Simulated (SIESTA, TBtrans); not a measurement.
# 1 layer of Ir in Au(111), on the host's in-plane sites: electron transport, first of a series, part 2 of 3

How does the conductance change along a series of junctions, the first being 1 layer of Ir in Au(111), on the host's in-plane sites? The current runs along the third cell vector; the first and last atoms are layers of the leads.

SIESTA 5.4.2 and TBtrans 5.4.2; LDA, numerical atomic orbitals (SZP), PseudoDojo norm-conserving files converted to PSML; Green functions with half-infinite leads (the session's first sound run).

So far. Step 2 (Bulk run of the lead): SIESTA lists orbital radii in bohr. The longest on the lead's atoms, 6.06 bohr, is 3.21 Å, so two such orbitals overlap up to 6.41 Å; the nearest atoms of layers two apart are 9.78 Å apart. The projectors of the pseudopotentials let the Hamiltonian reach a little farther than the overlap. Step 3 (Self-consistent junction, 0 V, 15 atoms, case layers 1): This run is periodic; the leads' self-energies come in only at the next step.

## Step 4: T(E) at 0 V, 15 atoms, case layers 1

This step: LDA, numerical atomic orbitals (SZP), PseudoDojo norm-conserving files converted to PSML; Hamiltonian of the periodic cell between leads' self-energies (TBtrans 5.4.2).

T(E) comes from the Green function of the saved Hamiltonian with both leads attached, energy by energy.

TBT.fdf reads:

```
TS.Voltage 0 eV
TBT.HS DEV.TSHS
%block TBT.k
  18 0 0 0.0
  0 18 0 0.0
  0 0 1 0.0
%endblock TBT.k
%block TBT.Contour.line
  from -1.02 eV to 1.02 eV
  delta 0.04 eV
  method mid-rule
%endblock TBT.Contour.line
TBT.T.Bulk true
TBT.DOS.Gf true
TBT.T.Eig 0
TBT.Elecs.Eta 0.0001 eV
%include DEV.fdf
```

On the command line:

```
$ OMP_NUM_THREADS=1 mpirun -n 2 tbtrans TBT.fdf > s0.tbt0.out
```

The log of the run:

```text
[set-up: chosen lines alone; mixer, timer, moment and ruler lines and repeats of a warning are left out throughout]
                           *  WELCOME TO TBtrans  *
reinit: Reading from file TBT.fdf
reinit: System Label: DEV
tbt: Number of transport k-points = 164
tbt: Electronic temperature (reference)             =  300.0000 K
tbt: No applied bias
tbt:           >> Electrodes <<
tbt: >> Left
tbt:   Chemical shift                               =    0.000000 eV
tbt:   Electronic temperature                       =  300.000000 K
tbt:   Electrode self-energy imaginary Eta          =  0.1000E-03 eV
tbt: >> Right
tbt:   Chemical shift                               =    0.000000 eV
tbt:   Electronic temperature                       =  300.000000 K
tbt:   Electrode self-energy imaginary Eta          =  0.1000E-03 eV
ts:              >> TBtrans contour <<
 Left principal cell is perfect!
 Right principal cell is perfect!
Region (9): [A]-device
  [ 4 -- 12 ]
  [ 1 -- 3 ]
  [ 4 -- 5 ]
  [ 13 -- 15 ]
  [ 11 -- 12 ]
Region (5): [TRI] device region
tbt: [memory] sum of electrode and sparse: 2.326 MB
tbt: Estimated file size of DEV.TBT.nc: 6.327 MB
[...]
Currents (ensure entire Fermi function window):
Left -> Right, V [V] / I [A]:  0.00000     V /  0.00000     A
Left -> Right, V [V] / P [W]:  0.00000     V /  0.00000     W
```

Elapsed: 32 s, on 2 MPI ranks of Arm Neoverse V2, shared host; peak memory 0.17 GiB.

Numbers from this step:

| Quantity | Value |
| --- | --- |
| transmission at the Fermi level | 0.6055 |
| open channels of the lead | 0.8053 |
| conductance | 0.6194 G₀ |
| conductance per area | 6.37e14 S/m² |
| thermopower | -11.39 μV/K |

One spin. The transmission by energy, zero at the Fermi level:

```csv
energy (eV),transmission
-1.000,0.467
-0.920,0.465
-0.880,0.452
-0.800,0.425
-0.720,0.431
-0.640,0.436
-0.600,0.435
-0.520,0.474
-0.440,0.468
-0.360,0.461
-0.320,0.480
-0.240,0.509
-0.160,0.518
-0.120,0.533
-0.040,0.575
0.000,0.606
0.040,0.686
0.120,0.700
0.160,0.700
0.240,0.698
0.320,0.693
0.360,0.689
0.440,0.678
0.520,0.636
0.600,0.676
0.640,0.686
0.720,0.698
0.800,0.706
0.880,0.702
0.920,0.696
1.000,0.674
```

At the mean Fermi level; k in fractions of b1, b2. Transmission by k, the first 40 of 164 rows:

```csv
k1,k2,weight,t
-0.4444,1.98e-17,0.006173,0.9391
-0.3889,-1.18e-17,0.006173,0.9985
-0.3333,2.73e-17,0.006173,0.9967
-0.2778,9.77e-18,0.006173,0.9561
-0.2222,9.89e-18,0.006173,0.8519
-0.1667,1.37e-17,0.006173,0.6562
-0.1111,4.95e-18,0.006173,0.3006
-0.05556,2.47e-18,0.006173,1.41e-10
0,0,0.003086,8.00e-11
0.5,1.93e-17,0.003086,0.8099
-0.4444,0.05556,0.006173,0.6936
-0.3889,0.05556,0.006173,0.8779
-0.3333,0.05556,0.006173,0.9992
-0.2778,0.05556,0.006173,0.9909
-0.2222,0.05556,0.006173,0.8798
-0.1667,0.05556,0.006173,0.5432
-0.1111,0.05556,0.006173,0.1139
-0.05556,0.05556,0.006173,0.006214
0,0.05556,0.006173,1.41e-10
0.05556,0.05556,0.006173,1.41e-10
0.1111,0.05556,0.006173,0.006214
0.1667,0.05556,0.006173,0.1138
0.2222,0.05556,0.006173,0.543
0.2778,0.05556,0.006173,0.8796
0.3333,0.05556,0.006173,0.9891
0.3889,0.05556,0.006173,0.9991
0.4444,0.05556,0.006173,0.8781
0.5,0.05556,0.006173,0.6935
-0.4444,0.1111,0.006173,1.69e-12
-0.3889,0.1111,0.006173,0.159
-0.3333,0.1111,0.006173,0.979
-0.2778,0.1111,0.006173,0.9963
-0.2222,0.1111,0.006173,0.8552
-0.1667,0.1111,0.006173,0.7493
-0.1111,0.1111,0.006173,0.4785
-0.05556,0.1111,0.006173,0.1138
0,0.1111,0.006173,0.3006
0.05556,0.1111,0.006173,0.006215
0.1111,0.1111,0.006173,0.3006
0.1667,0.1111,0.006173,0.1139
```

Mulliken DOS an atom, one spin over height of the atomic layer and energy from the Fermi level.

Values in states/eV, 22 rows by 9 columns, each cell a mean:
```
0.16 0.15 0.12 0.47 0.12 0.15 0.16 0.12 0.11
0.18 0.16 0.11 0.34 0.11 0.15 0.18 0.17 0.13
0.18 0.14 0.10 0.23 0.10 0.14 0.19 0.22 0.20
0.11 0.10 0.10 0.25 0.10 0.11 0.11 0.12 0.12
0.10 0.11 0.11 0.40 0.11 0.11 0.10 0.12 0.10
0.11 0.11 0.12 0.87 0.12 0.11 0.11 0.12 0.12
0.11 0.11 0.10 0.37 0.10 0.11 0.11 0.12 0.12
0.10 0.11 0.09 0.23 0.09 0.11 0.10 0.11 0.11
0.11 0.11 0.10 0.25 0.10 0.11 0.11 0.11 0.11
0.11 0.12 0.11 0.35 0.11 0.12 0.12 0.11 0.12
0.13 0.13 0.16 0.97 0.16 0.13 0.13 0.11 0.13
0.15 0.13 0.17 1.20 0.17 0.13 0.15 0.13 0.12
0.17 0.14 0.16 0.82 0.16 0.14 0.18 0.15 0.12
0.22 0.15 0.16 0.73 0.16 0.14 0.21 0.24 0.22
0.14 0.11 0.16 0.76 0.16 0.11 0.15 0.18 0.19
0.10 0.09 0.12 0.49 0.12 0.09 0.10 0.10 0.10
0.10 0.09 0.12 0.67 0.12 0.09 0.10 0.09 0.09
0.10 0.09 0.11 0.49 0.11 0.09 0.10 0.09 0.09
0.10 0.09 0.12 0.48 0.13 0.09 0.10 0.09 0.09
0.10 0.11 0.14 0.48 0.14 0.11 0.10 0.10 0.10
0.12 0.12 0.12 0.38 0.12 0.12 0.12 0.12 0.12
0.13 0.20 0.35 2.07 0.35 0.20 0.14 0.13 0.13
```
Columns: height of the atomic layer (Å) from 8.43 to 27.2 (not evenly spaced); rows upwards: energy from the Fermi level (eV) from -1 to 1.

One spin. Table of open channels of the lead by energy, zero at the Fermi level:

```csv
energy (eV),open channels of the lead
-1.000,0.669
-0.920,0.670
-0.880,0.670
-0.800,0.670
-0.720,0.670
-0.640,0.676
-0.600,0.676
-0.520,0.713
-0.440,0.713
-0.360,0.750
-0.320,0.750
-0.240,0.805
-0.160,0.805
-0.120,0.805
-0.040,0.805
0.000,0.805
0.040,0.805
0.120,0.805
0.160,0.805
0.240,0.805
0.320,0.805
0.360,0.805
0.440,0.805
0.520,0.805
0.600,0.802
0.640,0.787
0.720,0.805
0.800,0.879
0.880,0.879
0.920,0.879
1.000,0.879
```

One spin; device region. Density of states, device against energy, zero at the Fermi level; read off at these points:

```csv
energy (eV),"density of states, device (states/eV)"
-1.000,4.89
-0.920,1.36
-0.800,1.38
-0.720,1.34
-0.600,1.19
-0.520,1.70
-0.440,1.25
-0.320,2.00
-0.280,2.56
-0.240,2.15
-0.160,2.09
-0.040,2.51
0.000,2.65
0.040,2.19
0.160,1.21
0.240,1.10
0.320,1.05
0.440,1.33
0.480,1.89
0.520,1.85
0.600,1.23
0.720,1.17
0.800,1.61
0.920,1.58
1.000,1.50
```

The conductance is 0.619 G0. By hand: With G0 = 2e²/h = 77.48 µS, G = 0.619 × 77.48 µS = 48.0 µS, a resistance of 20.8 kΩ a cell. Mott's formula S = −(π²k²T/3e) d ln T/dE has the factor 7.33 µV/K × eV at 300 K; T(−0.05 eV) = 0.5679 and T(+0.05 eV) = 0.6889 give a slope of 1.93 per eV and S ≈ -14.2 µV/K, against -11.4 from the full integral. Per area that is a resistance of 0.00157 Ω µm², or 0.362 fΩ m² once the contact resistance of the lead's 0.8053 channels (thermal mean) is taken off.

## Step 5: The junction at zero bias, 15 atoms, case layers 2

This step: LDA, numerical atomic orbitals (SZP), PseudoDojo norm-conserving files converted to PSML; periodic run of the junction (SIESTA 5.4.2).

System of this step: 2 layers of Ir in Au(111), on the host's in-plane sites. The cell holds 15 atoms: 13 Au and 2 Ir. Cell: a = 2.949 Å, b = 2.949 Å, c = 35.147 Å, α = 90.0°, β = 90.0°, γ = 60.0°. Regions: left electrode layer, 3 atoms (3 Au); scattering region, 9 atoms (7 Au and 2 Ir); right electrode layer, 3 atoms (3 Au). The structure's axis is c.

Changed here: layers 2.

DEV.fdf reads:

```
SystemLabel DEV
NumberOfAtoms 15
NumberOfSpecies 2
%block ChemicalSpeciesLabel
  1 79 Au
  2 77 Ir
%endblock ChemicalSpeciesLabel
LatticeConstant 1.0 Ang
%block LatticeVectors
  2.948635 0.000000 0.000000
  1.474318 2.553593 0.000000
  0.000000 0.000000 35.147001
%endblock LatticeVectors
AtomicCoordinatesFormat Ang
%block AtomicCoordinatesAndAtomicSpecies
  0.000000 0.000000 1.203775 1
  1.474318 0.851198 3.611326 1
  2.948635 1.702395 6.018877 1
  0.000000 0.000000 8.426427 1
  1.474318 0.851198 10.833978 1
  2.948635 1.702395 13.241528 1
  0.000000 0.000000 15.407514 2
  1.474318 0.851198 17.331936 2
  2.948635 1.702395 19.497922 1
  0.000000 0.000000 21.905472 1
  1.474318 0.851198 24.313023 1
  2.948635 1.702395 26.720574 1
  0.000000 0.000000 29.128124 1
  1.474318 0.851198 31.535675 1
  2.948635 1.702395 33.943225 1
%endblock AtomicCoordinatesAndAtomicSpecies
XC.Functional LDA
XC.Authors PW92
PAO.BasisSize SZP
PAO.EnergyShift 0.01 Ry
PAO.SplitNorm 0.15
Mesh.Cutoff 300 Ry
ElectronicTemperature 300 K
Spin non-polarized
MaxSCFIterations 200
SCF.MustConverge true
SCF.DM.Tolerance 0.0001
SCF.H.Tolerance 0.001 eV
SCF.Mixer.Method Pulay
SCF.Mixer.Weight 0.05
SCF.Mixer.History 10
WriteMullikenPop 1
%block kgrid.MonkhorstPack
  10 0 0 0.0
  0 10 0 0.0
  0 0 2 0.0
%endblock kgrid.MonkhorstPack
%block TS.Elecs
  Left
  Right
%endblock TS.Elecs
%block TS.Elec.Left
  HS ELEC.TSHS
  DM-init bulk
  chemical-potential Left
  semi-inf-direction -A3
  electrode-position 1
  bulk true
  Eta 0.0001 eV
  Out-of-core true
  tbt.Out-of-core false
%endblock TS.Elec.Left
%block TS.Elec.Right
  HS ELEC.TSHS
  DM-init bulk
  chemical-potential Right
  semi-inf-direction +A3
  electrode-position end -1
  bulk true
  Eta 0.0001 eV
  Out-of-core true
  tbt.Out-of-core false
%endblock TS.Elec.Right
%block TS.ChemPots
  Left
  Right
%endblock TS.ChemPots
%block TS.ChemPot.Left
  mu V/2
  contour.eq
    begin
      C-Left
      T-Left
    end
%endblock TS.ChemPot.Left
%block TS.Contour.C-Left
  part circle
  from -130.0 eV + V/2 to -10 kT + V/2
  points 40
  method g-legendre
%endblock TS.Contour.C-Left
%block TS.Contour.T-Left
  part tail
  from prev to inf
  points 10
  method g-fermi
%endblock TS.Contour.T-Left
%block TS.ChemPot.Right
  mu -V/2
  contour.eq
    begin
      C-Right
      T-Right
    end
%endblock TS.ChemPot.Right
%block TS.Contour.C-Right
  part circle
  from -130.0 eV - V/2 to -10 kT - V/2
  points 40
  method g-legendre
%endblock TS.Contour.C-Right
%block TS.Contour.T-Right
  part tail
  from prev to inf
  points 10
  method g-fermi
%endblock TS.Contour.T-Right
TS.Elecs.Neglect.Principal true
TS.Contours.Eq.Pole 2.5 eV
%block TS.Contours.nEq
  neq
%endblock TS.Contours.nEq
%block TS.Contour.nEq.neq
  part line
  from -|V|/2 - 5 kT to |V|/2 + 5 kT
  delta 0.02 eV
  method mid-rule
%endblock TS.Contour.nEq.neq
Diag.ParallelOverK true
SaveElectrostaticPotential true
DM.UseSaveDM true
SolutionMethod diagon
TS.HS.Save true
```

On the command line:

```
$ OMP_NUM_THREADS=1 mpirun -n 2 siesta DEV.fdf > s1.scf0.out
```

The log of the run:

```text
[...]
initatomlists: Number of atoms, orbitals, and projectors:     15   195   389
siesta: k-grid: Number of k-points = 116
Attempting to read DM from file... Failed...
InitMesh: MESH = 30 x 30 x 384 = 345600
[...]
iscf     Eharris(eV)        E_KS(eV)     FreeEng(eV)     dDmax    Ef(eV) dHmax(eV)
[...]
scf:   24   -58424.493319   -58424.493318   -58424.504302  0.000031 -1.849119  0.002683
   scf:   25   -58424.493319   -58424.493319   -58424.504303  0.000014 -1.849189  0.002217
   scf:   26   -58424.493320   -58424.493319   -58424.504303  0.000012 -1.849234  0.001279
   scf:   27   -58424.493324   -58424.493321   -58424.504303  0.000042 -1.849202  0.000666
[...]
SCF Convergence by DM+H criterion
max |DM_out - DM_in|         :     0.0000420851
max |H_out - H_in|      (eV) :     0.0006660913
SCF cycle converged after 27 iterations
siesta:         Total =  -58424.493321
siesta:         Fermi =      -1.849202
Job completed
```

The job ended after 63 s (2 MPI ranks; peak memory 0.48 GiB).

Counted from each run's Fermi level, the end layer's on-site energies lie 0.0040 eV from those of the bulk electrode, a small step on average. The largest force on an atom between the electrode layers is 1.0 eV/Å, so this geometry lies well off its minimum at this level.

## Step 6: T(E) at 0 V, 15 atoms, case layers 2

This step: LDA, numerical atomic orbitals (SZP), PseudoDojo norm-conserving files converted to PSML; Hamiltonian of the periodic cell between leads' self-energies (TBtrans 5.4.2).

TBT.fdf is that of step 4.

On the command line:

```
$ OMP_NUM_THREADS=1 mpirun -n 2 tbtrans TBT.fdf > s1.tbt0.out
```

The log of the run:

```text
[set-up: chosen lines alone; mixer, timer, moment and ruler lines and repeats of a warning are left out throughout]
                           *  WELCOME TO TBtrans  *
reinit: Reading from file TBT.fdf
reinit: System Label: DEV
tbt: Number of transport k-points = 164
tbt: Electronic temperature (reference)             =  300.0000 K
tbt: No applied bias
tbt:           >> Electrodes <<
tbt: >> Left
tbt:   Chemical shift                               =    0.000000 eV
tbt:   Electronic temperature                       =  300.000000 K
[...]
tbt:   Electronic temperature                       =  300.000000 K
tbt:   Electrode self-energy imaginary Eta          =  0.1000E-03 eV
ts:              >> TBtrans contour <<
 Left principal cell is perfect!
 Right principal cell is perfect!
Region (9): [A]-device
  [ 4 -- 12 ]
  [ 1 -- 3 ]
  [ 4 -- 5 ]
  [ 13 -- 15 ]
  [ 11 -- 12 ]
Region (5): [TRI] device region
tbt: [memory] sum of electrode and sparse: 2.427 MB
tbt: Estimated file size of DEV.TBT.nc: 6.327 MB
[...]
Currents (ensure entire Fermi function window):
Left -> Right, V [V] / I [A]:  0.00000     V /  0.00000     A
Left -> Right, V [V] / P [W]:  0.00000     V /  0.00000     W
```

The job ended after 32 s (2 MPI ranks; peak memory 0.18 GiB).

One spin. Transmission against energy, zero at the Fermi level:

energy (eV), transmission and a bar from the least value:
```
   -1.000      0.512 #################
   -0.960      0.512 #################
   -0.880      0.494 ###############
   -0.840      0.476 ############
   -0.800      0.466 ###########
   -0.720      0.459 ##########
   -0.680      0.454 ##########
   -0.640      0.457 ##########
   -0.560      0.472 ############
   -0.520      0.484 #############
   -0.480      0.489 ##############
   -0.440      0.476 ############
   -0.400      0.463 ###########
   -0.360      0.432 #######
   -0.280      0.521 ##################
   -0.240      0.557 #######################
   -0.200      0.549 ######################
   -0.120      0.550 ######################
   -0.080      0.545 #####################
   -0.040      0.544 #####################
    0.000      0.528 ###################
    0.040      0.529 ###################
    0.080      0.479 #############
    0.120      0.452 #########
    0.200      0.421 #####
    0.240      0.409 ####
    0.280      0.402 ###
    0.360      0.401 ###
    0.400      0.378 
    0.440      0.396 ##
    0.520      0.390 #
    0.560      0.389 #
    0.640      0.393 ##
    0.680      0.412 ####
    0.720      0.448 #########
    0.800      0.546 #####################
    0.840      0.574 #########################
    0.880      0.586 ##########################
    0.960      0.612 ##############################
    1.000      0.615 ##############################
```

The conductance is 0.528 G0, 15 % under that of the case layers 1. Per area that is a resistance of 0.00184 Ω µm², or 0.633 fΩ m² once the contact resistance of the lead's 0.8053 channels (thermal mean) is taken off.

## Step 7: The junction at zero bias, 15 atoms, case layers 3

This step: LDA, numerical atomic orbitals (SZP), PseudoDojo norm-conserving files converted to PSML; periodic run of the junction (SIESTA 5.4.2).

System of this step: 3 layers of Ir in Au(111), on the host's in-plane sites. The cell holds 15 atoms: 12 Au and 3 Ir. Cell: a = 2.949 Å, b = 2.949 Å, c = 34.664 Å, α = 90.0°, β = 90.0°, γ = 60.0°. Regions: left electrode layer, 3 atoms (3 Au); scattering region, 9 atoms (6 Au and 3 Ir); right electrode layer, 3 atoms (3 Au). The structure's axis is c.

Changed here: layers 3.

DEV.fdf: that of step 5 with these lines changed.

```diff
@@ -11,3 +11,3 @@
   1.474318 2.553593 0.000000
-  0.000000 0.000000 35.147001
+  0.000000 0.000000 34.663871
 %endblock LatticeVectors
@@ -23,9 +23,9 @@
   1.474318 0.851198 17.331936 2
-  2.948635 1.702395 19.497922 1
-  0.000000 0.000000 21.905472 1
-  1.474318 0.851198 24.313023 1
-  2.948635 1.702395 26.720574 1
-  0.000000 0.000000 29.128124 1
-  1.474318 0.851198 31.535675 1
-  2.948635 1.702395 33.943225 1
+  2.948635 1.702395 19.256357 2
+  0.000000 0.000000 21.422343 1
+  1.474318 0.851198 23.829894 1
+  2.948635 1.702395 26.237444 1
+  0.000000 0.000000 28.644995 1
+  1.474318 0.851198 31.052545 1
+  2.948635 1.702395 33.460096 1
 %endblock AtomicCoordinatesAndAtomicSpecies
```

On the command line:

```
$ OMP_NUM_THREADS=1 mpirun -n 2 siesta DEV.fdf > s2.scf0.out
```

The log of the run:

```text
[...]
initatomlists: Number of atoms, orbitals, and projectors:     15   195   396
siesta: k-grid: Number of k-points = 116
Attempting to read DM from file... Failed...
InitMesh: MESH = 30 x 30 x 384 = 345600
[...]
iscf     Eharris(eV)        E_KS(eV)     FreeEng(eV)     dDmax    Ef(eV) dHmax(eV)
[...]
scf:   28   -57536.684625   -57536.684625   -57536.707422  0.000038 -1.774002  0.011571
   scf:   29   -57536.684625   -57536.684625   -57536.707422  0.000017 -1.774065  0.009158
   scf:   30   -57536.684627   -57536.684626   -57536.707424  0.000104 -1.774352  0.001531
   scf:   31   -57536.684626   -57536.684626   -57536.707424  0.000008 -1.774386  0.000960
[...]
SCF Convergence by DM+H criterion
max |DM_out - DM_in|         :     0.0000075289
max |H_out - H_in|      (eV) :     0.0009600516
SCF cycle converged after 31 iterations
siesta:         Total =  -57536.684626
siesta:         Fermi =      -1.774386
Job completed
```

It took 73 s on 2 MPI ranks; peak memory 0.49 GiB.

Counted from each run's Fermi level, the end layer's on-site energies lie 0.024 eV from those of the bulk electrode, a small step on average. The largest force on an atom between the electrode layers is 1.9 eV/Å, so this geometry lies well off its minimum at this level.

## Step 8: T(E) at 0 V, 15 atoms, case layers 3

This step: LDA, numerical atomic orbitals (SZP), PseudoDojo norm-conserving files converted to PSML; Hamiltonian of the periodic cell between leads' self-energies (TBtrans 5.4.2).

TBT.fdf is that of step 6.

On the command line:

```
$ OMP_NUM_THREADS=1 mpirun -n 2 tbtrans TBT.fdf > s2.tbt0.out
```

The log of the run:

```text
[set-up: chosen lines alone; mixer, timer, moment and ruler lines and repeats of a warning are left out throughout]
                           *  WELCOME TO TBtrans  *
reinit: Reading from file TBT.fdf
reinit: System Label: DEV
tbt: Number of transport k-points = 164
tbt: Electronic temperature (reference)             =  300.0000 K
tbt: No applied bias
tbt:           >> Electrodes <<
tbt: >> Left
tbt:   Chemical shift                               =    0.000000 eV
tbt:   Electronic temperature                       =  300.000000 K
[...]
tbt:   Electronic temperature                       =  300.000000 K
tbt:   Electrode self-energy imaginary Eta          =  0.1000E-03 eV
ts:              >> TBtrans contour <<
 Left principal cell is perfect!
 Right principal cell is perfect!
Region (9): [A]-device
  [ 4 -- 12 ]
  [ 1 -- 3 ]
  [ 4 -- 5 ]
  [ 13 -- 15 ]
  [ 11 -- 12 ]
Region (4): [TRI] device region
tbt: [memory] sum of electrode and sparse: 2.545 MB
tbt: Estimated file size of DEV.TBT.nc: 6.327 MB
[...]
Currents (ensure entire Fermi function window):
Left -> Right, V [V] / I [A]:  0.00000     V /  0.00000     A
Left -> Right, V [V] / P [W]:  0.00000     V /  0.00000     W
```

Run time: 33 s. Hardware: 2 MPI ranks; peak memory 0.19 GiB.

One spin. Transmission against energy, zero at the Fermi level:

energy (eV), transmission and a bar from the least value:
```
   -1.000      0.373 #
   -0.920      0.360 
   -0.800      0.391 ###
   -0.720      0.385 ###
   -0.600      0.387 ###
   -0.520      0.453 ##########
   -0.440      0.469 ############
   -0.320      0.525 ##################
   -0.240      0.565 ######################
   -0.160      0.640 ##############################
   -0.040      0.606 ##########################
    0.000      0.643 ##############################
    0.040      0.594 #########################
    0.160      0.547 ####################
    0.240      0.617 ###########################
    0.320      0.635 #############################
    0.440      0.613 ###########################
    0.520      0.585 ########################
    0.600      0.618 ###########################
    0.720      0.587 ########################
    0.800      0.589 ########################
    0.920      0.588 ########################
    1.000      0.581 #######################
```

The conductance is 0.614 G0, 0.87 % under that of the case layers 1. Per area that is a resistance of 0.00158 Ω µm², or 0.376 fΩ m² once the contact resistance of the lead's 0.8053 channels (thermal mean) is taken off.

(Part 2 of 3 ends here.)

[Logs are printed without paths, hosts, clocks, repeated set-up lines and the standing remarks that a program may print on its own settings, such as how far it seeks lower states.]

[Hosts, paths, dates, database ids (printed as entryN), source tags and the programs' standing remarks are cut or masked in the printed files.]

[The hand estimate by Mott's formula is printed only where it lies within 25 % of the full integral.]
